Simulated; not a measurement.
# Zn2Ge (model cell, started as cuprite): phonon inputs changed

Wanted: the effect of changed and faulty phonon settings on Zn2Ge (model cell, started as cuprite).

Program: an electronic-structure code. Level of theory: DFT r2SCAN, scalar-relativistic, plane waves, PAW. Results are calculated unless marked as measured.

Report form: the programs' logs are mostly left out.

The structure was built from a prototype and need not be the compound's stable phase.

In doubt: the program warns that the response may not be converged on this k-mesh (steps 2, 4), which bears on the force constants and all frequencies.

## Step 1: Set-up

Symmetry: Pn-3m, No. 224, cubic system. The conventional cell has a = 5.422 Å, b = 5.422 Å, c = 5.422 Å, α = 90.00°, β = 90.00°, γ = 90.00°. Nearest to Ge lie 4 Zn at 2.35 Å. Zn has 2 Ge at 2.35 Å nearest. Farther neighbours are not listed.

## Step 2: The dispersion

The cell comes from relaxations at this level that are not shown. The mesh has a single point along some directions, so zone-edge points there are not solved. Linear response on a 1×1×1 q mesh gives force constants as far as a supercell of that size would.

input.yaml

```yaml
crystal:
  lattice:
    - [5.4224244538, 0.0, 0.0]
    - [0.0, 5.4224244538, 0.0]
    - [0.0, 0.0, 5.4224244538]
  atoms:
    - { symbol: Ge, position: [0.0, 0.0, 0.0] }
    - { symbol: Ge, position: [0.5, 0.5, 0.5] }
    - { symbol: Zn, position: [0.25, 0.25, 0.25] }
    - { symbol: Zn, position: [0.75, 0.75, 0.25] }
    - { symbol: Zn, position: [0.75, 0.25, 0.75] }
    - { symbol: Zn, position: [0.25, 0.75, 0.75] }
kpoints:
  mp_grid: { grid: [4, 4, 4] }
hamiltonian:
  xc: r2scan
scf:
  occupations: { method: fixed }
output:
  eigenvalues: true
phonons:
  method: dfpt
  dielectric: true
  rigid_motions: translations
  qmesh: [1, 1, 1]
  temperatures: { t_max: 1000, t_step: 50 }
  qpath:
    path:
      - [[0.0, 0.0, 0.0], [0.0, 0.5, 0.0], [0.5, 0.5, 0.0], [0.0, 0.0, 0.0], [0.5, 0.5, 0.5], [0.0, 0.5, 0.0]]
      - [[0.5, 0.5, 0.5], [0.5, 0.5, 0.0]]
    npoints: 10
```

Launch:

```bash
$ dft run input.yaml --threads 8 --pin off --max-ram 14336MiB --backend cpu --events-out ev --progress --plain --runs-dir out
```

Run time: 93 s. Hardware: 8 threads of Arm Neoverse V1, shared host; peak memory 3.1 GiB; 11 min of CPU time.

A gap read on the k-mesh alone can miss the band edges.

This step gave:

| Quantity | Value |
| --- | --- |
| gap on the k-mesh | 0.9614 eV |
| volume per atom | 26.57 Å³ |
| sum-rule residual before enforcement | 4.46e-5 eV/Å² |
| miss of the charge sum rule | 0.003673 e |
| estimated error of the dielectric tensor | 0.05947 |
| estimated error of the Born charges | 0.01806 e |
| point group | m-3m |
| highest optical mode at the zone centre (no LO-TO term) | 313.8 cm⁻¹ |
| lowest optical zone-centre mode | 28.35 cm⁻¹ |
| mean high-frequency dielectric constant | 11.59 |
| largest Born charge (third of the trace) | -1.642 e |
| mean static dielectric constant | 12.27 |
| top of the zone-centre spectrum with the field | 322.4 cm⁻¹ |
| lowest mode on the q mesh (acoustic modes at Γ apart) | 28.35 cm⁻¹ |
| highest frequency at a solved wavevector (no LO-TO term at Γ) | 313.8 cm⁻¹ |

Frequencies (cm⁻¹) solved at each irreducible wavevector; negative means imaginary. Frequencies by wavevector, by row:

```csv
q in reciprocal lattice units,star,mode 1,mode 2,mode 3,mode 4,mode 16,mode 17,mode 18
0 0 0,1,0,0,0,28.4,313.8,313.8,313.8
```

Symmetry leaves 1 wavevectors to solve. The lowest mode among them, the acoustic zeros apart, lies at Γ and is real, 28.4 cm⁻¹.

The log warns of the k mesh: “the force constants stand on the 4×4×4 k-mesh, whose period is 8.77 times the interband length at k = (0.0000, 0.0000, 0.0000), direct gap 1.036 eV, under 14: take them and everything formed from them as unconverged”.

## Step 3: Test: a typed displacement of 0.08 Å

The change under test: a typed displacement of 0.08 Å. A short step drowns in force noise and a long one picks up anharmonic terms. Against the base run the input also has finite displacements, to which this key belongs, in place of linear response, in the unit cell.

input.yaml, the sections that differ from step 2:

```yaml
phonons:
  method: fd
  dielectric: true
  rigid_motions: translations
  supercell: [1, 1, 1]
  amplitude: 0.08
# crystal, kpoints, hamiltonian, scf, output: as in step 2
```

The job ended after 2 min (8 threads; peak memory 1.9 GiB).

This step gave:

```
sum-rule residual before enforcement     : 1.46e-4 eV/Å²
miss of the charge sum rule              : 0.004028 e
estimated error of the dielectric tensor : 0.05977
estimated error of the Born charges      : 0.01805 e
lowest optical zone-centre mode          : 28.32 cm⁻¹
```

Without the LO-TO term. Patterns of degenerate modes are one choice out of their space. The modes at Γ (shares of kinetic energy by element, %):

```csv
mode,frequency (cm⁻¹),symmetry,Ge %,Zn %
1,0.0,acoustic,36,64
2,0.0,acoustic,36,64
3,0.0,acoustic,36,64
4,28.3,T2u,0,100
5,28.3,T2u,0,100
6,28.3,T2u,0,100
7,74.7,T1u,25,75
8,74.7,T1u,25,75
9,74.7,T1u,25,75
10,111.4,Eu,0,100
11,111.4,Eu,0,100
12,189.1,T2g,100,0
13,189.1,T2g,100,0
14,189.1,T2g,100,0
15,256.5,A2u,0,100
16,313.8,T1u,39,61
17,313.8,T1u,39,61
18,313.8,T1u,39,61
```

Displacements in mode 5 (28.3 cm⁻¹), the largest set to 1:
```
Ge1  0.00  0.00  0.00
Ge2  0.00  0.00  0.00
Zn3  0.41 -1.00  0.59
Zn4 -0.54 -0.05 -0.59
Zn5  0.54  1.00  0.46
Zn6 -0.41  0.05 -0.46
```

Displacements in mode 16 (313.8 cm⁻¹), the largest set to 1:
```
Ge1  0.00  0.78  1.00
Ge2  0.00  0.78  1.00
Zn3 -0.93 -0.96 -0.96
Zn4  0.11  0.09 -0.15
Zn5 -0.11  0.09 -0.15
Zn6  0.93 -0.96 -0.96
```

With finite displacements and a typed displacement of 0.08 Å in place of linear response, the modes at Γ move by less than 0.1 cm⁻¹. The program judged the typed step too long and went on with 0.01 Å, as its log says.

## Step 4: Test: the unrelaxed cell

The change under test: the unrelaxed cell. Away from rest the second derivatives are not those of a minimum. Against the base run the input also has a cap on SCF iterations.

input.yaml

```yaml
crystal:
  lattice:
    - [5.56843, 0.0, 0.0]
    - [0.0, 5.56843, 0.0]
    - [0.0, 0.0, 5.56843]
  atoms:
    - { symbol: Ge, position: [0.0, 0.0, 0.0] }
    - { symbol: Ge, position: [0.5, 0.5, 0.5] }
    - { symbol: Zn, position: [0.25, 0.25, 0.25] }
    - { symbol: Zn, position: [0.75, 0.75, 0.25] }
    - { symbol: Zn, position: [0.75, 0.25, 0.75] }
    - { symbol: Zn, position: [0.25, 0.75, 0.75] }
kpoints:
  mp_grid: { grid: [4, 4, 4] }
hamiltonian:
  xc: r2scan
scf:
  occupations: { method: fixed }
  max_iter: 70
output:
  eigenvalues: true
phonons:
  method: dfpt
  dielectric: true
  rigid_motions: translations
  qmesh: [1, 1, 1]
  temperatures: { t_max: 1000, t_step: 50 }
  qpath:
    path:
      - [[0.0, 0.0, 0.0], [0.0, 0.5, 0.0], [0.5, 0.5, 0.0], [0.0, 0.0, 0.0], [0.5, 0.5, 0.5], [0.0, 0.5, 0.0]]
      - [[0.5, 0.5, 0.5], [0.5, 0.5, 0.0]]
    npoints: 10
```

It took 2 min on 8 threads; peak memory 4.4 GiB.

The run finished. A setting was moved off its sound value on purpose, so it serves as a test and not as the result.

The fault put into the input: phonons at the unrelaxed input cell.

## Step 5: Results

| Item | Value |
| --- | --- |
| highest optical mode at the zone centre (no LO-TO term), base | 314 cm⁻¹ |
| lowest optical zone-centre mode, base | 28.4 cm⁻¹ |
| highest optical mode at the zone centre (no LO-TO term), a typed displacement of 0.08 Å | 314 cm⁻¹ |
| lowest optical zone-centre mode, a typed displacement of 0.08 Å | 28.3 cm⁻¹ |

**Reading.** Of the tests that ran, the largest move (35.5 cm⁻¹) comes with the unrelaxed cell. With finite displacements and a typed displacement of 0.08 Å in place of linear response, the modes at Γ move by less than 0.1 cm⁻¹. The program judged the typed step too long and went on with 0.01 Å, as its log says. With the unrelaxed cell the modes on the same q mesh, paired by rank, move by up to 35.5 cm⁻¹, and the result is not to be trusted. With the field response the log warns that the k mesh is coarse for the force constants too, so the frequencies may not be converged. The q mesh is too sparse to interpolate, so only the solved wavevectors are given. The program warns that the interpolation holds no quadrupole term, so branches close to Γ can be off in this crystal. The starting cell was built on a prototype and not taken from a measurement, so the phase need not exist. These are harmonic frequencies at zero temperature: anharmonic shifts, linewidths and thermal expansion are left out.

[Logs are printed without paths, hosts, clocks, repeated set-up lines and the standing remarks that a program may print on its own settings, such as how far it seeks lower states.]

[Hosts, paths, dates, database ids (printed as entryN), source tags and the programs' standing remarks are cut or masked in the printed files.]
